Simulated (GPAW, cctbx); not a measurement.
## RuW2Se4S2: the scripts behind a bonding study

Short scripts, each with its output. The cell comes from substitution in a known structure type and wasn't matched to any measured phase.

### 1. Relax the structure

```text
cell
1.0
     3.339000000    0.000000000    0.000000000
    -1.669500000    2.891658823    0.000000000
     0.000000000    0.000000000   30.196000000
W Ru Se S
2 1 4 2
Direct
0.666666667 0.333333333 0.229600000
0.666666667 0.333333333 0.770400000
0.000000000 0.000000000 0.000000000
0.000000000 0.000000000 0.282300000
0.000000000 0.000000000 0.822200000
0.000000000 0.000000000 0.177800000
0.000000000 0.000000000 0.717700000
0.666666667 0.333333333 0.941000000
0.666666667 0.333333333 0.059000000
```

```python
from ase.constraints import FixSymmetry
from ase.filters import FrechetCellFilter
from ase.io import read, write
from ase.optimize import BFGS
from ase.parallel import parprint
from gpaw import GPAW, PW, FermiDirac

atoms = read("start.vasp")
atoms.set_constraint(FixSymmetry(atoms))
atoms.calc = GPAW(mode=PW(570), xc="PBE", kpts={"size": (5, 5, 1), "gamma": True},
                 occupations=FermiDirac(0.05), maxiter=120, symmetry={"tolerance": 1e-5}, txt="relax.txt")
BFGS(FrechetCellFilter(atoms), maxstep=0.15).run(fmax=0.03, steps=40)
parprint("cell  %.4f %.4f %.4f  %.2f %.2f %.2f" % tuple(atoms.cell.cellpar()))
parprint("volume %.3f A^3, largest force %.3f eV/A, largest stress %.2f GPa" % (atoms.get_volume(), abs(atoms.get_forces()).max(), 160.218 * abs(atoms.get_stress()).max()))
atoms.set_constraint()
write("relaxed.vasp", atoms, direct=True)
```

```console
$ OMP_NUM_THREADS=1 mpirun -n 4 gpaw python run.py > gpaw.log
```

```text
      Step        Energy          fmax
BFGS:    0      -56.747776        3.050339
BFGS:    1      -57.172243        2.912070
BFGS:    2      -58.132207        2.106954
BFGS:    3      -58.504037        0.814960
BFGS:    4      -58.535003        0.630415
BFGS:    5      -58.575607        0.142978
BFGS:    6      -58.576399        0.050722
BFGS:    7      -58.576547        0.030319
BFGS:    8      -58.576617        0.029908
cell  3.3201 3.3201 29.9839  90.00 90.00 120.00
volume 286.239 A^3, largest force 0.015 eV/A, largest stress 0.15 GPa
```

Time: 3.6 min on 4 cores of Arm Neoverse V1 (shared host), peak memory 1.4 GiB.

### 2. Build the all-electron density and subtract free atoms

```text
cell
1.0
     3.320128630    0.000000000    0.000000000
    -1.660064320    2.875315740    0.000000000
     0.000000000    0.000000000   29.983896350
W Ru Se S
2 1 4 2
Direct
0.666666670 0.333333330 0.229922330
0.666666670 0.333333330 0.770077670
0.000000000 0.000000000 0.000000000
0.000000000 0.000000000 0.285880860
0.000000000 0.000000000 0.826077210
0.000000000 0.000000000 0.173922790
0.000000000 0.000000000 0.714119140
0.666666670 0.333333330 0.953133480
0.666666670 0.333333330 0.046866520
```

```python
import numpy as np
from ase.io import read
from ase.units import Bohr
from gpaw import GPAW, PW, FermiDirac
from gpaw.calculator import GPAW as OldGPAW
from gpaw.mpi import serial_comm, world
from scipy.special import erfc
from scipy.spatial import cKDTree

atoms = read("cell.vasp")
atoms.calc = GPAW(mode=PW(450), xc="PBE", kpts={"size": (7, 7, 1), "gamma": True},
                 occupations=FermiDirac(0.05), maxiter=120, symmetry={"tolerance": 1e-5}, txt="scf.txt")
atoms.get_potential_energy()
rho = atoms.calc.get_all_electron_density(gridrefinement=2)
moments = atoms.get_magnetic_moments() if atoms.calc.get_number_of_spins() == 2 else np.zeros(len(atoms))
total = atoms.get_magnetic_moment() if moments.any() else 0.0
if world.rank == 0:
    free = OldGPAW(mode=PW(450), xc="PBE", txt=None, communicator=serial_comm)
    neutral = atoms.copy()
    neutral.set_initial_magnetic_moments(None)
    free.initialize(neutral)
    free.set_positions(neutral)
    drho = rho - free.get_all_electron_density(gridrefinement=2)
    # GPAW starts from confined atoms: exchange their smooth part for that of the datasets' free atoms
    h = np.stack(np.meshgrid(*[np.fft.fftfreq(n, 1 / n) for n in drho.shape], indexing="ij"), -1)
    gabs = np.linalg.norm(h @ atoms.cell.reciprocal(), axis=-1)
    tails = np.fft.fftn(free.get_pseudo_density(gridrefinement=2))
    g, form, v0 = np.linspace(0, gabs.max(), 1500), {}, 0
    for e in set(atoms.symbols):
        idx = atoms.symbols.search(e)
        d = free.setups[idx[0]].data
        r, w = d.rgd.r_g * Bohr, d.rgd.r_g**2 * d.rgd.dr_g
        j0 = np.sinc(2 * g[:, None] * r)
        smooth = sum(f * p**2 for f, p in zip(d.f_j, d.phit_jg)) + np.sqrt(4 * np.pi) * d.nct_g
        full = sum(f * p**2 for f, p in zip(d.f_j, d.phi_jg)) + np.sqrt(4 * np.pi) * d.nc_g
        phase = sum(np.exp(-2j * np.pi * h @ s) for s in atoms.get_scaled_positions()[idx])
        tails -= np.interp(gabs, g, j0 @ (smooth * w)) * phase * drho.size / atoms.get_volume()
        form[e] = j0 @ (full * w)
        v0 += 2 * np.pi / 3 * 14.3996 * (full * w * r**2).sum() * len(idx)  # V A^3
    tails *= 0.5 * erfc((gabs - 1.8) / 0.25)  # the tails differ at long wavelengths alone
    drho += np.fft.ifftn(tails).real  # crystal minus superposed spherical free atoms
    np.save("drho.npy", drho)
    dv = atoms.get_volume() / drho.size
    print("grid", drho.shape, " electrons %.3f" % (rho.sum() * dv), " moved by bonding %.3f e" % (abs(drho).sum() * dv / 2))
    pts = np.indices(drho.shape).reshape(3, -1).T / drho.shape @ atoms.cell
    shifts = (np.indices((3, 3, 3)).reshape(3, -1).T - 1) @ atoms.cell
    images = (atoms.positions[None] + shifts[:, None]).reshape(-1, 3)
    dist, idx = cKDTree(images).query(pts, k=4)
    out = drho.ravel()[dist[:, 0] > 0.5]
    print("deformation density beyond 0.5 A of the nuclei: max %.3f, min %.3f e/A^3" % (out.max(), out.min()))
    tie = dist < dist[:, :1] + 1e-4
    q = -np.bincount((idx % len(atoms))[tie], (drho.ravel()[:, None] / tie.sum(1, keepdims=True) * tie)[tie], len(atoms)) * dv
    print("atom        x       y       z   Voronoi charge  moment")
    for a, s, c, m in zip(atoms, atoms.get_scaled_positions(), q, moments):
        print("%-2s%-3d %7.4f %7.4f %7.4f %10.3f %10.2f" % (a.symbol, a.index + 1, *s, c, m))
    np.savez("free.npz", g=g, **form)
    print("mean inner potential of superposed free atoms %.3f V" % (v0 / atoms.get_volume()))
    print("total magnetic moment %.3f muB" % total)
```

```console
$ OMP_NUM_THREADS=1 mpirun -n 4 gpaw python run.py > gpaw.log
```

```text
grid (36, 36, 294)  electrons 360.000  moved by bonding 2.040 e
deformation density beyond 0.5 A of the nuclei: max 0.668, min -0.461 e/A^3
atom        x       y       z   Voronoi charge  moment
W 1    0.6667  0.3333  0.2299      0.100       0.00
W 2    0.6667  0.3333  0.7701      0.100       0.00
Ru3    0.0000  0.0000  0.0000      0.169       0.00
Se4    0.0000  0.0000  0.2859     -0.049       0.00
Se5    0.0000  0.0000  0.8261     -0.052       0.00
Se6    0.0000  0.0000  0.1739     -0.052       0.00
Se7    0.0000  0.0000  0.7141     -0.049       0.00
S 8    0.6667  0.3333  0.9531     -0.084       0.00
S 9    0.6667  0.3333  0.0469     -0.084       0.00
mean inner potential of superposed free atoms 12.271 V
total magnetic moment 0.000 muB
```

Time: 35 s.

### 3. Fourier-transform the difference

```python
from cctbx import adptbx, crystal, miller, xray
from cctbx.eltbx import tiny_pse
import numpy as np

cs = crystal.symmetry(unit_cell=(3.3201, 3.3201, 29.9839, 90, 90, 120), space_group_symbol='Hall: P -6 2')  # P-6m2
atoms = [  # label, site, U (iso, or U11 U22 U33 U12 U13 U23 in A^2), occupancy
    ("W1", (2/3, 1/3, 0.22992), 0.0000, 1),
    ("Ru1", (0, 0, 0), 0.0000, 1),
    ("Se1", (0, 0, 0.28588), 0.0000, 1),
    ("Se2", (0, 0, 0.82608), 0.0000, 1),
    ("S1", (2/3, 1/3, 0.95313), 0.0000, 1),
]
xs = xray.structure(crystal_symmetry=cs)
for label, site, u, occ in atoms:
    u = adptbx.u_cif_as_u_star(cs.unit_cell(), u) if isinstance(u, tuple) else u
    xs.add_scatterer(xray.scatterer(label, site=site, u=u, occupancy=occ))
xs.scattering_type_registry(table="wk1995")
drho = np.load("drho.npy")
T = np.array([[1, 0, 0], [0, 1, 0], [0, 0, 1]])  # conventional axes in terms of the primitive ones
dF = np.fft.ifftn(drho) * 286.23881  # electrons a conventional cell, indexed by primitive hkl
ms = miller.build_set(cs, anomalous_flag=False, d_min=0.9).sort("resolution")
iam = ms.structure_factors_from_scatterers(xs, algorithm="direct").f_calc()
p1 = xs.expand_to_p1()
z = np.array([tiny_pse.table(sc.scattering_type).atomic_number() for sc in p1.scatterers()])
x = np.array(p1.sites_frac())
free = np.load("free.npz")
print("static structure factors of the conventional cell: F in electrons, V (Mott-Bethe) in volts")
print("   h  k  l      d  |F| table  |F| free   |F| DFT   change   |V| free  |V| DFT  change %")
for h, d, table in list(zip(ms.indices(), ms.d_spacings().data(), iam.data()))[:16]:
    df = dF[tuple(np.rint(np.linalg.solve(T, h)).astype(int))]
    phase = np.exp(2j * np.pi * x @ h)
    f = sum(np.interp(1 / d, free["g"], free[sc.scattering_type]) * p for sc, p in zip(p1.scatterers(), phase))
    fz = (z * phase).sum()
    c = 14.3996 * d * d / (np.pi * cs.unit_cell().volume())
    v0, v1 = abs(fz - f) * c, abs(fz - f - df) * c
    print("%4d%3d%3d %7.4f %9.3f %9.3f %9.3f %8.3f %9.3f %8.3f %8s" % (h + (d, abs(table), abs(f), abs(f + df), abs(f + df) - abs(f), v0, v1, "%.1f" % (100 * (v1 / v0 - 1)) if v0 > 0.02 else "-")))
```

```console
$ python run.py
```

```text
static structure factors of the conventional cell: F in electrons, V (Mott-Bethe) in volts
   h  k  l      d  |F| table  |F| free   |F| DFT   change   |V| free  |V| DFT  change %
   0  0  1 29.9839   109.016   109.025   109.040    0.015     4.341    4.123     -5.0
   0  0  2 14.9919   171.858   171.891   171.974    0.083     4.454    4.154     -6.7
   0  0  3  9.9946    15.359    15.352    15.377    0.025     0.260    0.300     15.3
   0  0  4  7.4960   198.614   198.586   198.871    0.285     5.964    5.707     -4.3
   0  0  5  5.9968   113.994   113.972   114.166    0.194     3.149    3.037     -3.5
   0  0  6  4.9973    19.285    19.263    19.356    0.093     0.080    0.118     46.4
   0  0  7  4.2834     5.148     5.134     5.166    0.033     0.441    0.451      2.2
   0  0  8  3.7480    31.848    31.763    31.659   -0.104     0.007    0.016        -
   0  0  9  3.3315    29.901    29.732    29.421   -0.311     0.551    0.495    -10.0
   0  0 10  2.9984     5.868     5.829     5.822   -0.007     0.014    0.015        -
   1  0  0  2.8753   150.714   150.704   151.002    0.299     3.903    3.862     -1.0
   1  0  1  2.8622    45.317    45.295    45.355    0.061     1.360    1.347     -1.0
   1  0  2  2.8238    90.875    90.765    90.594   -0.171     1.440    1.441      0.0
   1  0  3  2.7632    42.674    42.566    42.349   -0.218     0.574    0.601      4.7
   0  0 11  2.7258    30.959    30.890    30.597   -0.293     0.307    0.342     11.3
   1  0  4  2.6846   104.197   104.131   104.081   -0.050     2.196    2.203      0.3
```

Time: 0.43 s on 1 core of Arm Neoverse V1 (shared host), peak memory 0.09 GiB.

[Outputs are excerpts: Python notices, other lines and further rows are left out; steps that failed or that the build refused (PBEsol, TPSS) are not shown.]

[Logs are printed without paths, hosts, clocks, repeated set-up lines and the standing remarks that a program may print on its own settings, such as how far it seeks lower states.]
